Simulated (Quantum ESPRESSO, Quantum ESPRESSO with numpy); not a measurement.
# Band extrema and thermoelectric coefficients of BN (6H polytype, cell built by hand), part 7 of 7

Aim: where do the bands of BN (6H polytype, cell built by hand) have their extrema, how heavy are electrons and holes, and what Seebeck coefficient follows?

Quantum ESPRESSO 7.5; DFT PBEsol, scalar-relativistic, plane waves, GBRV ultrasoft pseudopotentials.

So far. Step 6 (Bands along a path): The path shows an indirect gap of 5.04 eV (valence top at Γ, conduction bottom at M). The least direct gap is 7.06 eV. Step 7 (Effective masses): The refined gap is 5.037 eV, 106 meV under the value on the ground-state mesh, which misses an extremum.

### Step 8. Transport from the interpolated bands

The bands are interpolated by star functions and summed on a fine mesh. With rigid bands and one relaxation time τ, the Seebeck coefficient is free of τ and the conductivities scale with it.

This step: DFT PBEsol, scalar-relativistic, plane waves, GBRV ultrasoft pseudopotentials (Quantum ESPRESSO with numpy post-processing).

This step gave:

| Item | Value |
| --- | --- |
| hole density-of-states mass at 300 K | 1.72 m_e, all valleys |
| electron density-of-states mass at 300 K | 1.78 m_e, all valleys; rough where light |
| gap used | 5.037 eV |

Rigid bands, constant relaxation time; rows that the mesh does not resolve are left out; y agrees with x. Transport, by row, the first 40 of 48 rows:

```
T (K)  doping (cm^-3, + holes)  mu - E_VBM (eV)  S x (uV/K)  S z (uV/K)  sigma/tau x (1/(Ω m s))  sigma/tau z (1/(Ω m s))  kappa_e/tau x (W/(m K s))  kappa_e/tau z (W/(m K s))  S² sigma/tau x (W/(m K² s))  S² sigma/tau z (W/(m K² s))  R_H, B along z (cm³/C)  Lorenz number (1e-8 V²/K²)  conductivity mass (m_e)  minority/majority carriers  mean S with tau ~ 1/DOS (uV/K)
  300                 -1.00e21            5.259       -50.3         -44                  5.66e19                  1.98e19                    3.98e14                    1.38e14                      1.43e11                      3.83e10                -0.00504                        2.34                    0.636                    2.50e-90                           -31.4
  300                 -3.00e20            5.133       -95.6       -84.6                  1.71e19                  7.32e18                    1.15e14                    4.42e13                      1.56e11                      5.24e10                 -0.0168                         2.2                    0.612                    1.10e-87                           -61.1
  300                 -1.00e20            5.069      -164.6        -168                  5.74e18                  2.45e18                    3.43e13                    1.29e13                      1.56e11                      6.92e10                 -0.0499                        1.95                    0.607                    4.00e-86                          -134.5
  300                 -3.00e19            5.025        -260      -270.2                  1.73e18                  7.07e17                    9.60e12                    3.55e12                      1.17e11                      5.16e10                  -0.165                        1.82                    0.609                    7.30e-85                          -230.2
  300                 -1.00e19            4.993      -352.4      -364.8                  5.77e17                  2.31e17                    3.12e12                    1.15e12                      7.17e10                      3.08e10                  -0.495                        1.78                     0.61                    7.50e-84                          -322.5
  300                 -3.00e18            4.961      -455.4      -468.6                  1.73e17                  6.90e16                    9.29e11                    3.40e11                      3.59e10                      1.51e10                   -1.65                        1.76                     0.61                    8.80e-83                          -425.5
  300                 -1.00e18            4.932      -549.9      -563.3                  5.78e16                  2.29e16                    3.09e11                    1.13e11                      1.75e10                       7.28e9                   -4.94                        1.76                    0.611                    8.00e-82                          -519.9
  300                 -1.00e17            4.872      -748.2      -761.7                  5.78e15                  2.29e15                    3.08e10                    1.13e10                       3.23e9                       1.33e9                   -49.4                        1.76                    0.611                    8.00e-80                          -718.2
  300                  1.00e17            0.164       749.9       771.1                  3.05e15                  2.71e15                    1.65e10                    1.56e10                       1.71e9                       1.61e9                    92.9                        1.84                     0.96                    8.00e-80                           720.3
  300                  1.00e18           0.1043       551.6       572.7                  3.05e16                  2.72e16                    1.65e11                    1.56e11                       9.28e9                       8.91e9                    9.28                        1.84                    0.959                    8.00e-82                             522
  300                  3.00e18           0.0755       457.1       478.1                  9.15e16                  8.17e16                    4.97e11                    4.70e11                      1.91e10                      1.87e10                    3.09                        1.84                    0.958                    8.70e-83                           427.4
  300                  1.00e19           0.0431         354       374.6                  3.06e17                  2.75e17                    1.67e12                    1.59e12                      3.83e10                      3.86e10                   0.919                        1.86                    0.955                    7.50e-84                           324.3
  300                  3.00e19            0.011       261.3       280.9                  9.20e17                  8.44e17                    5.16e12                    4.92e12                      6.28e10                      6.66e10                   0.299                        1.89                    0.945                    7.20e-85                           231.2
  300                  1.00e20          -0.0332       165.6         182                  3.09e18                  3.02e18                    1.86e13                    1.80e13                      8.47e10                      1.00e11                  0.0829                           2                     0.92                    3.90e-86                           133.3
  300                  3.00e20          -0.0964        96.8       101.8                  9.20e18                  1.01e19                    6.16e13                    6.01e13                      8.62e10                      1.04e11                   0.023                        2.15                    0.891                    1.10e-87                            58.6
  300                  1.00e21          -0.2116        53.7        42.2                  2.83e19                  2.82e19                    1.99e14                    1.93e14                      8.14e10                      5.02e10                 0.00625                        2.33                    0.998                    4.00e-90                            22.4
  600                 -1.00e21            5.249       -95.2       -75.2                  5.64e19                  1.90e19                    7.47e14                    2.21e14                      5.11e11                      1.08e11                -0.00503                        2.17                    0.642                    1.20e-45                           -58.8
  600                 -3.00e20            5.111      -167.1      -149.4                  1.70e19                  6.65e18                    2.13e14                    7.15e13                      4.76e11                      1.48e11                 -0.0168                        2.04                    0.623                    6.00e-44                          -119.8
  600                 -1.00e20            5.029      -249.8      -236.8                  5.70e18                  2.30e18                    6.82e13                    2.27e13                      3.55e11                      1.29e11                 -0.0502                        1.94                    0.617                    8.80e-43                          -202.7
  600                 -3.00e19            4.957      -349.3      -338.9                  1.71e18                  6.92e17                    2.00e13                    6.62e12                      2.09e11                      7.95e10                  -0.167                        1.89                    0.616                    1.20e-41                          -302.8
  600                 -1.00e19            4.898      -442.7      -433.2                  5.71e17                  2.31e17                    6.62e12                    2.19e12                      1.12e11                      4.33e10                  -0.501                        1.87                    0.616                    1.10e-40                          -396.4
  600                 -3.00e18            4.835      -546.1      -536.9                  1.71e17                  6.93e16                    1.98e12                    6.54e11                      5.11e10                      2.00e10                   -1.67                        1.87                    0.616                    1.20e-39                          -499.8
  600                 -1.00e18            4.777      -640.6      -631.5                  5.71e16                  2.31e16                    6.60e11                    2.18e11                      2.34e10                       9.21e9                      -5                        1.87                    0.616                    1.10e-38                          -594.4
  600                 -1.00e17            4.658        -839      -829.9                  5.71e15                  2.31e15                    6.60e10                    2.18e10                       4.02e9                       1.59e9                     -50                        1.87                    0.616                    1.10e-36                          -792.8
  600                  1.00e17           0.3787       842.1       845.3                  3.01e15                  3.00e15                    3.49e10                    2.90e10                       2.13e9                       2.14e9                    76.6                        1.83                    0.938                    1.10e-36                           790.2
  600                  1.00e18           0.2596       643.8       646.9                  3.01e16                  3.00e16                    3.49e11                    2.90e11                      1.25e10                      1.25e10                    7.66                        1.83                    0.938                    1.10e-38                           591.8
  600                  3.00e18           0.2025       549.2       552.2                  9.02e16                  9.00e16                    1.05e12                    8.70e11                      2.72e10                      2.74e10                    2.55                        1.83                    0.938                    1.20e-39                           497.2
  600                  1.00e19           0.1394       445.9       448.6                  3.01e17                  3.00e17                    3.50e12                    2.91e12                      5.98e10                      6.05e10                   0.762                        1.83                    0.937                    1.10e-40                           393.8
  600                  3.00e19             0.08       352.4       354.3                  9.01e17                  9.05e17                    1.06e13                    8.79e12                      1.12e11                      1.14e11                   0.251                        1.84                    0.937                    1.20e-41                           299.8
  600                  1.00e20           0.0091       253.1       251.8                  2.99e18                  3.05e18                    3.59e13                    2.99e13                      1.92e11                      1.93e11                  0.0729                        1.88                    0.936                    8.90e-43                             199
  600                  3.00e20          -0.0709       170.9       161.7                  8.84e18                  9.13e18                    1.11e14                    9.25e13                      2.58e11                      2.39e11                  0.0227                        1.95                    0.946                    6.30e-44                           114.1
  600                  1.00e21          -0.1982       101.1        78.9                  2.77e19                  2.61e19                    3.67e14                    2.97e14                      2.83e11                      1.63e11                 0.00646                        2.11                     1.04                    1.60e-45                            50.3
  900                 -1.00e21            5.231      -131.6      -100.7                  5.60e19                  1.76e19                    1.04e15                    2.64e14                      9.70e11                      1.79e11                -0.00502                        2.01                    0.652                    1.50e-30                           -88.4
  900                 -3.00e20            5.074      -216.1      -189.7                  1.69e19                  6.06e18                    3.04e14                    8.44e13                      7.91e11                      2.18e11                 -0.0168                        1.92                    0.635                    3.70e-29                          -164.1
  900                 -1.00e20            4.969        -304        -280                  5.66e18                  2.10e18                    9.95e13                    2.80e13                      5.23e11                      1.64e11                 -0.0502                        1.88                     0.63                    4.30e-28                          -250.5
  900                 -3.00e19            4.868      -405.3      -382.5                  1.70e18                  6.36e17                    2.96e13                    8.36e12                      2.79e11                      9.31e10                  -0.167                        1.86                    0.628                    5.20e-27                          -351.5
  900                 -1.00e19            4.781      -499.2      -476.8                  5.67e17                  2.13e17                    9.84e12                    2.78e12                      1.41e11                      4.83e10                  -0.502                        1.85                    0.628                    4.80e-26                          -445.4
  900                 -3.00e18            4.687      -602.7      -580.4                  1.70e17                  6.39e16                    2.95e12                    8.34e11                      6.18e10                      2.15e10                   -1.67                        1.85                    0.628                    5.40e-25                          -548.9
  900                 -1.00e18            4.602      -697.3      -675.1                  5.67e16                  2.13e16                    9.83e11                    2.78e11                      2.76e10                       9.70e9                   -5.02                        1.85                    0.628                    4.90e-24                          -643.5
  900                 -1.00e17            4.423      -895.7      -873.5                  5.67e15                  2.13e15                    9.83e10                    2.78e10                       4.55e9                       1.62e9                   -50.2                        1.85                    0.628                    4.90e-22                          -841.9
```

Mean of the diagonal. Seebeck coefficient against p-type doping:

```
p-type doping (cm^-3)  300 K (μV/K)  600 K (μV/K)  900 K (μV/K)
               1.0e17           757           843           898
               1.0e18           559           645           699
               3.0e18           464           550           604
               1.0e19           361           447           501
               3.0e19           268           353           407
               1.0e20           171           253           305
               3.0e20          98.4           168           217
               1.0e21          49.9          93.7           131
```

The density of states by energy, zero at the valence-band maximum; read off at these points:

```
energy (eV)  density of states (states/eV/cell)
       -1.4                                2.31
       -1.2                                2.07
       -1.0                                1.75
       -0.8                                1.42
       -0.6                                1.19
       -0.4                               0.932
       -0.2                               0.553
        0.0                               0.076
        0.2                                   0
        0.4                                   0
        0.6                                   0
        0.8                                   0
        1.0                                   0
        1.2                                   0
        1.4                                   0
        1.6                                   0
        1.8                                   0
        2.0                                   0
        2.2                                   0
        2.4                                   0
        2.6                                   0
        2.8                                   0
        3.0                                   0
        3.2                                   0
        3.4                                   0
        3.6                                   0
        3.8                                   0
        4.0                                   0
        4.2                                   0
        4.4                                   0
        4.6                                   0
        4.8                                   0
        5.0                             0.00150
        5.2                               0.409
        5.4                               0.705
        5.6                               0.820
        5.8                                0.86
        6.0                               0.915
        6.2                                1.01
        6.4                                1.13
```

Settings: bands on 24×24×4 points, 1213 star functions (5 a point), sums on 147×147×24; no shift of the gap.

The thermal density-of-states mass of electrons, 1.8 mₑ, agrees with 1.7 mₑ from the curvature and the valley count.

### Step 9. Summary of results

```json
{
 "gap": "5.037 eV, indirect",
 "valence-band maximum": "Γ",
 "conduction-band minimum": "M",
 "electron masses (mₑ)": "0.339, 0.893, 1.81",
 "electron valleys": "3",
 "hole masses along [100], from the top branch down (mₑ)": "1.53, 0.352, 1.29",
 "hole masses along [001], from the top branch down (mₑ)": "1.25, 1.25, 0.239",
 "Seebeck coefficient at 300 K, n-type 1e19 cm⁻³ (x, y, z)": "-352, -352, -365 µV/K",
 "Seebeck coefficient at 300 K, p-type 1e19 cm⁻³ (x, y, z)": "354, 354, 375 µV/K"
}
```

**Reading.** BN (6H polytype, cell built by hand) has an indirect gap of 5.04 eV at this level, from Γ to M, with conductivity masses of 0.65 mₑ (from the curvature) for electrons and 0.96 mₑ (thermal average) for holes. The conduction valley is strongly anisotropic: its heaviest mass is 5.3 times its lightest. The valence top is 2-fold degenerate, so holes have several branches whose masses depend on direction. At 1e20 cm⁻³ and 300 K the power factor over τ is larger for electrons, by a factor of 1.4; equal relaxation times are assumed, which favours heavy bands. Between 1e17 and 1e18 cm⁻³ the Seebeck coefficient of holes falls by 198 µV/K, the (k/e) ln 10 = 198 µV/K a decade of a non-degenerate gas. The Lorenz number goes from 1.84 there (1.86 for one parabolic band at constant τ) to 2.33 at 1e21 cm⁻³, near the degenerate limit of 2.44, in 1e-8 V²/K². Semilocal functionals usually give gaps that are too small, and light masses that are too light along with them. The cell was built by hand with ideal stacking and relaxed free-standing, without a substrate.

Measured cost of this study's runs, whether or not they are used above (Quantum ESPRESSO's pw.x, PBEsol, BN, 12 atoms, cutoff 45 Ry), all on 4 MPI ranks of Arm Neoverse V2, shared host:

| run | k-mesh | dense mesh | runs | wall time |
| --- | --- | --- | --- | --- |
| SCF | 9×9×2 | – | 2 | 11 to 13 s each |
| cell relaxation | 9×9×2 | – | 1 | 62 s |
| states at fixed density | 24×24×4 | 24×24×4 | 1 | 64 s |
| bands at fixed density | – | – | 2 | 27 to 38 s each |

Each time is that of one step. Some steps read the files of earlier runs, which need not all be listed here.

[Launcher and loader lines and one remark on files are left out of these logs.]

[Logs are printed without paths, hosts, clocks, repeated set-up lines and the standing remarks that a program may print on its own settings, such as how far it seeks lower states.]

[Hosts, paths, dates, database ids (printed as entryN), source tags and the programs' standing remarks are cut or masked in the printed files.]
